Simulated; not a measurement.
## CsH (rocksalt (001) film, 3 layers): the gap up the ladder of methods

What gap does each level of theory give for CsH (rocksalt (001) film, 3 layers), and in what time?

Main program and level: unnamed code; density functionals, hybrids and G0W0, plane waves, PAW.

**1. Starting point**

The cell holds 6 atoms: 3 Cs and 3 H. Its edges and angles: a = 4.509 Å, b = 4.509 Å, c = 35.300 Å, α = 90.0°, β = 90.0°, γ = 90.0°. It derives from CsH. Vacuum lies along c.

The structure was relaxed with LDA (ions only). The runs that relaxed it are not among those shown. Spin-orbit coupling is left out unless a step names it. The default PAW set here is soft_2. Its files were made with PBE. The Coulomb interaction is cut off across the vacuum.

**2. LDA on the 4×4×1 mesh**

Levels along a band path and on the mesh show where this functional puts the band edges.

This step: DFT, LDA, plane waves, PAW.

File input.yaml:

```yaml
crystal:
  lattice:
    - [4.5085128368, 0.0, 0.0]
    - [0.0, 4.5085128368, 0.0]
    - [0.0, 0.0, 35.3]
  atoms:
    - { symbol: Cs, position: [0.0, 0.0, 0.4145162091] }
    - { symbol: H, position: [0.5, 0.5, 0.4155705441] }
    - { symbol: Cs, position: [0.5, 0.5, 0.5] }
    - { symbol: H, position: [0.0, 0.0, 0.5] }
    - { symbol: Cs, position: [0.0, 0.0, 0.5854837909] }
    - { symbol: H, position: [0.5, 0.5, 0.5844294559] }
  periodic: [true, true, false]
kpoints:
  mp_grid: { grid: [4, 4, 1] }
  band_path:
    path: [[0, 0, 0], [0.5, 0, 0], [0.5, 0.5, 0], [0, 0.5, 0], [0, 0, 0]]
    npoints: 10
hamiltonian:
  xc: lda
scf:
  occupations: { method: fermi_dirac, width: 0.02 }
  n_extra_bands: 6
output:
  eigenvalues: true
  forces: true
  stress: true
  write_density: true
  write_potential: true
  elf: true
  volumetric_format: npy
```

Started as:

```bash
$ dft run input.yaml --threads 4 --pin off --max-ram 17510MiB --backend cpu --events-out ev --progress --plain --runs-dir out
```

Numbers of over 12 decimals in the logs are rounded to 6 here.

The log of the run:

```text
scf.n_extra_bands = 6 over 15 filled bands (N_el = 30.0): the run solves 21 bands
Engine: dft, aarch64-unknown-linux-gnu
Pseudopotentials: kind: paw
Pseudopotential: Cs, paw, valence charge 9, recommended cutoff 420 eV (normal), Cs.paw
Pseudopotential: H, paw, valence charge 1, recommended cutoff 420 eV (normal), H.paw
Functional definition: SPW92
  exchange = slater_x
  correlation = pw_c
Crystal: 6 atoms, lattice volume = 717.532 Å³
Basis set: ecut = 420 eV, 14101 PW (Γ)
Bands: 21, of which v1, the nominal top of the filled ones, is band 15 counted from 1 (14 counted from 0)
Symmetry: 16 space group operations
Space group: P4/mmm (ITA 123), of the structure as read, at distance tolerance 9.0e-5 Å
k-points: 6 of 16
Non-local potential: Cs, projectors of the file, l = 0: 3, l = 1: 2, l = 2: 2, l = 3: 2
Non-local potential: H, projectors of the file, l = 0: 2, l = 1: 1
PAW form: soft (Blöchl's): semilocal exchange-correlation on the pseudo side does not see the compensation charge
PAW frozen core: Cs, regenerated for the run's functional, and the local potential with it (the file was generated under x = pbe(κ = 0.804, μ = 0.219515), c = pbe(β = 0.066725))
PAW one-centre angular grid: Cs, 194 points (default); XC on 64 Gauss nodes
PAW one-centre angular grid: H, 110 points (default); XC on 64 Gauss nodes
Initial density: superposition of atomic densities (neutral atoms: chi_scale 0, normalization atom), corrected by the library's trained network
Initial wavefunctions: pseudopotential atomic-orbital guess
Functional: x = slater, c = lda
SCF iter   1: F=—  HF=-16562.345522 eV  |F-HF|=—  |Δ(HF+E_count)|=         —  Δρ=3.89e-3  dr2=1.16e-1  ethr=1.77e-3  ⟨swp⟩=17.2  Hψ=1207  notcnv=0
preconditioner: auto → Resta (q_TF=auto, 1.607 Å⁻¹)  ε∞=1.5  [insulator: Δε(μ)=1.912 eV  Ē_g=9.875 eV  σ=0.020 eV  W_gap=1.00  n_scr=54 (ndim 8)  ℏωp=6.8 eV  f_vac=0.704  D(μ)=0.00/eV (n_scr^D=0)  ε∞_Penn≈1.5  vacuum switching on, ρ_ref=7.1e-3 e/Å³]
SCF iter   2: F=—  HF=-16562.308163 eV  |F-HF|=—  |Δ(HF+E_count)|=   3.74e-2  Δρ=9.72e-4  dr2=5.93e-3  ethr=3.85e-4  ⟨swp⟩=2.2  Hψ=218  notcnv=0  defer=6
SCF iter   3: F=—  HF=-16562.307865 eV  |F-HF|=—  |Δ(HF+E_count)|=   2.99e-4  Δρ=2.23e-4  dr2=3.99e-4  ethr=1.98e-5  ⟨swp⟩=3.2  Hψ=258  notcnv=0  defer=9
SCF iter   4: F=—  HF=-16562.308104 eV  |F-HF|=—  |Δ(HF+E_count)|=   2.39e-4  Δρ=1.05e-4  dr2=1.38e-4  ethr=1.33e-6  ⟨swp⟩=2.7  Hψ=258  notcnv=0  defer=9
SCF iter   5: F=—  HF=-16562.308050 eV  |F-HF|=—  |Δ(HF+E_count)|=   5.37e-5  Δρ=2.77e-5  dr2=7.69e-6  ethr=4.59e-7  ⟨swp⟩=2.2  Hψ=189  notcnv=0  defer=9
SCF iter   6: F=—  HF=-16562.308101 eV  |F-HF|=—  |Δ(HF+E_count)|=   5.04e-5  Δρ=1.20e-5  dr2=1.53e-6  ethr=2.56e-8  ⟨swp⟩=2.2  Hψ=217  notcnv=0  defer=9
SCF iter   7: F=—  HF=-16562.308100 eV  |F-HF|=—  |Δ(HF+E_count)|=   3.05e-7  Δρ=5.43e-6  dr2=3.31e-7  ethr=5.08e-9  ⟨swp⟩=2.5  Hψ=230  notcnv=0  defer=9
SCF iter   8: F=-16562.308100 eV  HF=-16562.308100 eV  |F-HF|=1.42e-8  |Δ(HF+E_count)|=   1.51e-7  Δρ=1.20e-6  dr2=1.59e-8  ethr=3.33e-10  ⟨swp⟩=20.7  Hψ=1158  notcnv=0
SCF 1 converged in 8 iterations: F = -16562.308100 eV  dr2 = 1.59e-8
[...]
NSCF: frozen V_eff on 41 k-points
WARN: The output density's exchange-correlation potential varies sharply where the density is thin. Do not read a vacuum level from v_tot or v_xc, or from such a field of the output density. On a cell that repeats whose density bears no net charge and no dipole along the vacuum's axis use v_es (v_loc + v_h of the components); under efield.dipole_correction with no amplitude use v_es + v_field, which holds any externa [...]
SCF converged after 8 iterations
Free energy (F): -16562.308100 eV
Harris-Foulkes:  -16562.308100 eV  (|F-HF|=1.42e-8)
Internal energy: -16562.308100 eV  (E = F + TS)
E sigma→0 (E₀):  -16562.308100 eV
Fermi energy:    -2.246237 eV
--- Per-component energies (eV) ---
  E_band       = -385.079295
  E_kinetic    = 464.198684
  E_local      = -24522.889264  (includes V_loc(G=0)·N_el)
  E_nonlocal   = 101.304366
  E_hartree    = 12027.998693
  E_xc         = -543.612702
  E_vxc        = -412.714543  (∫ρ·V_xc dr)
  E_paw        = -14709.826281  (= ΣΔE_a)
  E_vpaw       = -70.978501  (= ΣTr[D̂ρ^β])
  E_aug_tail   = -0.003027  (compensation charges beyond the density's cutoff)
  E_ewald      = 10619.709761
  E_core_change = 0.811669  (= ΣΔE_core)
  E_smearing   = -0.000000  (= −TS)
  E_closure    = 0.000000  (closes the sum)
  Σ components = -16562.308100   (vs F -16562.308100, Δ=0.00e0)
--- Forces (eV/Å), atoms counted from 1 ---
  atom   1  Cs     0.00000000     0.00000000     0.00153643
  atom   2  H      0.00000000     0.00000000    -0.00264680
  atom   3  Cs     0.00000000     0.00000000     0.00000000
  atom   4  H     -0.00000000    -0.00000000     0.00000000
  atom   5  Cs     0.00000000     0.00000000    -0.00153643
  atom   6  H      0.00000000     0.00000000     0.00264680
  max |Σ_I F_I| component: 1.42e-29 eV/Å
--- 2D stress c σ (N/m, compression-positive) ---
       -1.502513       0.000000       0.000000
        0.000000      -1.502513       0.000000
        0.000000       0.000000       0.000000
  P = ½ c Tr σ = -1.5025 N/m
--- Band table (eV; the first three rows and the last of 6) ---
  k-point 0: bands = [... 11 lower, -11.3336, -5.0409, -4.5489, -4.4119, -0.7434 (-0.7446°), -0.7314 (-0.7327°), -0.4659 (-0.4659°), 0.2638, ... 2 higher]
  k-point 1: bands = [... 11 lower, -11.3433, -4.4798, -4.1266, -3.9217, -0.6809 (-0.6810°), -0.5913 (-0.5915°), -0.1022 (-0.1034°), 0.0090 (0.0072°), ... 2 higher]
  k-point 2: bands = [... 11 lower, -11.3666, -3.7870, -3.6724, -3.3065, -1.1737, -1.1703, -0.4975, 0.0461 (0.0461°), ... 2 higher]
  k-point 5: bands = [... 11 lower, -11.5385, -4.5220, -4.4184, -4.0530, -0.2499, -0.2499, 0.5861, 0.5861, ... 2 higher]
  ° read free of the cell's end (the report's vacuum.weakly_bound_levels)
```

It took 7.2 s on 4 threads of Arm Neoverse V2, shared host; peak memory 0.9 GiB; 27 s of CPU time.

Numbers from this step:

* filled bands: 15
* gap: 2.133 eV
* valence top at: X
* conduction bottom at: X
* least direct gap: 2.133 eV
* cell height: 35.3 Å
* thickness between outer atoms: 6.035 Å
* ionisation potential (top face): 3.306 eV
* electron affinity (top face): 1.174 eV

Over mesh and path the gap is 2.133 eV, direct, at k = (0.500, 0.000, 0.000). The program's warnings for this run: xc potential rough in thin density.

**3. LDA+SOC on the 4×4×1 mesh**

This run has two-component orbitals with spin-orbit coupling.

This step: DFT, LDA with spin-orbit coupling, plane waves, PAW.

input.yaml, the sections that differ from step 2:

```yaml
kpoints:
  mp_grid: { grid: [4, 4, 1] }
  band_path:
    path: [[0.0, 0.0, 0.0], [0.5, 0.0, 0.0], [0.5, 0.5, 0.0], [0.0, 0.5, 0.0]]
    npoints: 1
scf:
  occupations: { method: fixed }
  n_extra_bands: 12
magnetization:
  noncollinear: true
  spin_orbit: true
# crystal, hamiltonian, output: as in step 2
```

The log of the run:

```text
[...]
non-collinear run that drives no moment, with spin-orbit: no starting moment large enough to seed its density (crystal.atoms[].spin), no starting occupations that ask for one, no magnetisation constraint and no magnetic field, so the semilocal B_xc is pinned to zero
Crystal: 6 atoms, lattice volume = 717.532 Å³
Basis set: ecut = 420 eV, 14101 PW (Γ)
Bands: 42, of which v1, the nominal top of the filled ones, is band 30 counted from 1 (29 counted from 0)
Symmetry: 16 space group operations + 16 with time reversal
[...]
k-points: 6 of 16
Projection manifold: j_resolved (fully-relativistic pseudo-atomic orbitals)
[...]
atom   5  Cs     0.00000000     0.00000000    -0.00218205
  atom   6  H      0.00000000     0.00000000     0.00193119
  max |Σ_I F_I| component: 6.29e-29 eV/Å
--- 2D stress c σ (N/m, compression-positive) ---
       -1.510033       0.000000       0.000000
        0.000000      -1.510033       0.000000
        0.000000       0.000000       0.000000
  P = ½ c Tr σ = -1.5100 N/m
--- Band table (eV; the first three rows and the last of 6) ---
  k-point 0: bands = [... 26 lower, -4.5505, -4.5505, -4.4123, -4.4123, -0.7458 (-0.7470°), -0.7458 (-0.7470°), -0.7343 (-0.7356°), -0.7343 (-0.7356°), ... 8 higher]
  k-point 1: bands = [... 26 lower, -4.1283, -4.1283, -3.9221, -3.9221, -0.6843 (-0.6844°), -0.6843 (-0.6844°), -0.5922 (-0.5924°), -0.5922 (-0.5924°), ... 8 higher]
  k-point 2: bands = [... 26 lower, -3.6738, -3.6738, -3.3077, -3.3077, -1.1763, -1.1763, -1.1686, -1.1686, ... 8 higher]
  k-point 5: bands = [... 26 lower, -4.4211, -4.4211, -4.0559, -4.0559, -0.2678, -0.2678, -0.2361, -0.2361, ... 8 higher]
  ° read free of the cell's end (the report's vacuum.weakly_bound_levels)
[key lines of the parts left out:]
SCF converged after 8 iterations
Magnetization: |M| = 0.0000 μB,  M = (+0.0000, +0.0000, +0.0000) μB
Free energy (F): -16574.615813 eV
Fermi energy:    -3.307683 eV
```

The job ended after 27 s (4 threads; peak memory 2.2 GiB; 1.7 min of CPU time).

This step gave:

* gap: 2.131 eV
* valence top at: X
* conduction bottom at: X
* least direct gap: 2.131 eV
* cell height: 35.3 Å
* thickness between outer atoms: 6.035 Å
* ionisation potential (top face): 3.308 eV
* electron affinity (top face): 1.176 eV

Over mesh and listed points the gap is 2.131 eV, direct, at k = (0.500, 0.000, 0.000). LDA+SOC against LDA: 2.131 − 2.133 = −0.002 eV, with the same mesh, set of files (read in its fully relativistic form for the spin-orbit run) and cutoff, and both edges at the same k points. The spin-orbit run sees mesh and listed points alone, so its gap is an upper bound: the coupling can move an edge off these points, and the change over the zone, its sign included where it is small, is not known.

**4. HSE06 on the 4×4×1 mesh**

HSE06 mixes in a quarter of exact exchange at short range.

This step: DFT, HSE06, plane waves, PAW.

input.yaml: that of step 3 with these lines changed.

```diff
@@ -19,16 +19,7 @@
 hamiltonian:
-  xc: lda
+  xc: hse06
 scf:
   occupations: { method: fixed }
-  n_extra_bands: 12
-magnetization:
-  noncollinear: true
-  spin_orbit: true
+  n_extra_bands: 6
 output:
   eigenvalues: true
-  forces: true
-  stress: true
-  write_density: true
-  write_potential: true
-  elf: true
-  volumetric_format: npy
```

The log of the run:

```text
[...]
davidson cushion auto → on  (no smearing: the cushion is to keep the highest requested band from converging to the state above it; pin scf.eigensolver.cushion to override)
Crystal: 6 atoms, lattice volume = 717.532 Å³
Basis set: ecut = 420 eV, 14101 PW (Γ)
Bands: 21, of which v1, the nominal top of the filled ones, is band 15 counted from 1 (14 counted from 0)
[... 1 set-up line as in the run before ...]
[...]
k-points: 6 of 16
[...]
k-point 0: bands = [... 11 lower, -12.1550, -5.3621, -4.9624, -4.7648, -0.5084, -0.4984, 0.4588, 0.6181, ... 2 higher]
  k-point 1: bands = [... 11 lower, -12.1648, -4.8118, -4.5337, -4.2754, -0.2070, -0.1905, 0.5830, 0.7102, ... 2 higher]
  k-point 2: bands = [... 11 lower, -12.1876, -4.1935, -4.0723, -3.7106, -0.3234, -0.3130, 0.3126, 0.6586, ... 2 higher]
  k-point 5: bands = [... 11 lower, -12.3683, -4.9433, -4.8371, -4.4661, 0.6501, 0.6501, 1.4091, 1.4091, ... 2 higher]
  the weakly bound empty levels are not read free of the cell's end (exact_exchange)
[key lines of the parts left out:]
Free energy (F): -17075.628075 eV
Fermi energy:    -3.710645 eV
```

Wall time 2.2 min (4 threads); peak memory 2.6 GiB; 8.6 min of CPU time.

Numbers from this step:

```
gap                             : 3.202 eV
valence top at                  : X
conduction bottom at            : Γ
least direct gap                : 3.387 eV
ionisation potential (top face) : 3.711 eV
electron affinity (top face)    : 0.5083 eV
exact-exchange fraction         : 0.25
```

Over mesh and listed points the gap is 3.202 eV, from k = (0.500, 0.000, 0.000) to k = Γ. The least direct gap found is 3.387 eV, at k = (0.500, 0.000, 0.000). HSE06 against LDA: 3.202 − 2.133 = +1.069 eV. Mesh, set of files and cutoff are the same, but the conduction bottom lies at another k point, so this need not be the shift of one pair of states.

**5. G0W0@LDA, 4×4×1 mesh, 491 empty bands, screening to 45 eV**

G0W0 replaces the xc potential by a self-energy built once from the orbitals of the start. Levels are corrected in the window of bands that the input names, at points of the mesh.

This step: G0W0 on LDA, plane waves, PAW.

input.yaml: that of step 4 with these lines changed.

```diff
@@ -15,11 +15,12 @@
   mp_grid: { grid: [4, 4, 1] }
-  band_path:
-    path: [[0.0, 0.0, 0.0], [0.5, 0.0, 0.0], [0.5, 0.5, 0.0], [0.0, 0.5, 0.0]]
-    npoints: 1
 hamiltonian:
-  xc: hse06
+  xc: lda
 scf:
   occupations: { method: fixed }
-  n_extra_bands: 6
-output:
-  eigenvalues: true
+  convergence: { dr2_threshold: 1.0e-10 }
+gw:
+  n_empty_bands: 491
+  ecut_chi: 45.0
+  qp_bands: [v2, c2]
+  qp_kpoints: band_edges
+  screening: { model: contour_deformation }
```

The log of the run:

```text
[...]
Crystal: 6 atoms, lattice volume = 717.532 Å³
Basis set: ecut = 420 eV, 14101 PW (Γ)
Bands: 21, of which v1, the nominal top of the filled ones, is band 15 counted from 1 (14 counted from 0)
[... 1 set-up line as in the run before ...]
[...]
k-points: 6 of 16
[...]
4    17     -0.3953    -3.5765    -2.8718    -7.6597  0.8180     0.8681     0.8160  root
     5    14     -4.4184   -12.8369     2.3442    -9.2758  0.7127    -5.7360    -5.6353  root ?
     5    15     -4.0530   -13.0736     2.1933    -9.6493  0.7271    -5.3678    -5.2840  root
     5    16     -0.2500    -3.5994    -3.1573    -8.0529  0.8095     1.1107     1.0462  root
     5    17     -0.2500    -3.5994    -3.1573    -8.0529  0.8095     1.1107     1.0462  root
[key lines of the parts left out:]
SCF converged after 10 iterations
Free energy (F): -16562.308100 eV
Fermi energy:    -3.306548 eV
```

It took 2.6 min on 4 threads; peak memory 4.8 GiB; 9.9 min of CPU time.

Numbers from this step:

```
bands summed                                    : 506
plane waves in the screening matrix             : 531
G0W0 gap over the corrected points              : 4.380 eV
k of the valence top                            : 0, -0.5, 0
k of the conduction bottom                      : 0, 0, 0
starting gap on the mesh                        : 2.133 eV
Z at the valence top                            : 0.7480
Z at the conduction bottom                      : 0.8800
least direct G0W0 gap over the corrected points : 4.522 eV
```

Over all 6 irreducible mesh points the G0W0 gap is 4.380 eV, from k = (0.000, -0.500, 0.000) to k = Γ. The LDA gap of this run on the mesh is 2.133 eV. Other states bound it: the two that bound the G0W0 gap lie 2.575 eV apart in LDA, so state for state the correction is 4.380 − 2.575 = +1.805 eV, while gap against gap it is 4.380 − 2.133 = +2.247 eV. The program marks 1 of the 24 corrected levels as in doubt (energies apart), neither edge state among them.

**6. Gap and time by level**

Each gap is the least one over the points named; times are wall times on shared hosts, not benchmarks. A G0W0 time includes the run's own self-consistent start. Runs with listed points see these and the mesh alone, so an edge that moves elsewhere is missed. Rows marked * are further runs, not shown as steps, whose inputs differ from the G0W0 step on the same start in the columns given; solver thresholds can differ too. Symmetry makes (0.500, 0.000, 0.000) and (0.000, -0.500, 0.000) one point.

```
    level   mesh       files, cutoff  bands summed, screening                         points  gap (eV)             valence top      conduction bottom  least direct gap (eV)     time
      LDA  4×4×1  soft_2 PAW, 420 eV                        -                  mesh and path     2.133   (0.500, 0.000, 0.000)  (0.500, 0.000, 0.000)                  2.133    7.2 s
  LDA+SOC  4×4×1  soft_2 PAW, 420 eV                        -         mesh and listed points     2.131   (0.500, 0.000, 0.000)  (0.500, 0.000, 0.000)                  2.131     27 s
    HSE06  4×4×1  soft_2 PAW, 420 eV                        -         mesh and listed points     3.202   (0.500, 0.000, 0.000)                      Γ                  3.387  2.2 min
G0W0@LDA*  4×4×1  soft_2 PAW, 420 eV               218, 25 eV  all 6 irreducible mesh points     4.242  (0.000, -0.500, 0.000)                      Γ                  4.460     44 s
 G0W0@LDA  4×4×1  soft_2 PAW, 420 eV               506, 45 eV  all 6 irreducible mesh points     4.380  (0.000, -0.500, 0.000)                      Γ                  4.522  2.6 min
```

**7. What came out**

| Property | Result |
| --- | --- |
| LDA, over mesh and path | 2.133 eV |
| LDA+SOC, over mesh and listed points | 2.131 eV |
| HSE06, over mesh and listed points | 3.202 eV |
| G0W0@LDA (506 bands, 4×4×1), over all 6 irreducible mesh points | 4.380 eV |
| known limits | finite bands, screening cutoff and k mesh; no spin-orbit coupling in G0W0; screening cutoff under 40 eV in some runs |

The rows run from 2.131 eV (LDA+SOC) to 4.380 eV (G0W0@LDA (506 bands, 4×4×1)). They differ in bands and screening cutoff of G0W0 and the points over which the gap was sought as well as in level, so only pairs that share these are like for like. LDA+SOC against LDA: 2.131 − 2.133 = −0.002 eV, with the same mesh, set of files (read in its fully relativistic form for the spin-orbit run) and cutoff, and both edges at the same k points. The spin-orbit run sees mesh and listed points alone, so its gap is an upper bound: the coupling can move an edge off these points, and the change over the zone, its sign included where it is small, is not known. G0W0@LDA (506 bands, 4×4×1) moves the gap of its own start on the mesh by 4.380 − 2.133 = +2.247 eV, with other states at the edges (they lie 2.575 eV apart at the start). Both edges that LDA shows over mesh and path lie at k points where levels were corrected. G0W0 has the conduction bottom at another k point than that. Levels at other points were not corrected, so a lower G0W0 gap elsewhere in the zone is not ruled out. What spin-orbit coupling does to the G0W0 levels was not computed, so no sum with the G0W0 gap is formed. For G0W0@LDA: from 218 bands and 25 eV to 506 bands and 45 eV the gap moves by 4.380 − 4.242 = +0.138 eV; bands and screening cutoff rise together, so their parts are not told apart. Two runs can't test a law of convergence, so the limit is not known. For G0W0@LDA (506 bands, 4×4×1): the program marks 1 of the 24 corrected levels as in doubt (energies apart), neither edge state among them. The G0W0 runs are scalar-relativistic. No pair of G0W0 runs that differ in the mesh alone is shown (4×4×1 is a supercell whose nearest images lie 18 Å apart), so the error from the mesh is not known here. G0W0 is shown with one set of atomic data (soft_2 PAW), so the error from the files is not known here. A screening cutoff under 40 eV is crude: G0W0@LDA with 218 bands at 25 eV.

[Paths, hosts, dates, memory and timing lines, banners, echoed tables and standing remarks are left out of the program output.]

[Logs are printed without paths, hosts, clocks, repeated set-up lines and the standing remarks that a program may print on its own settings, such as how far it seeks lower states.]

[Runs of the session that timed out or met a known fault of the program may be left out.]

[Cells called generated may have been cut or substituted from an entry of the Crystallography Open Database or the Materials Project.]

[Hosts, paths, dates, database ids (printed as entryN), source tags and the programs' standing remarks are cut or masked in the printed files.]
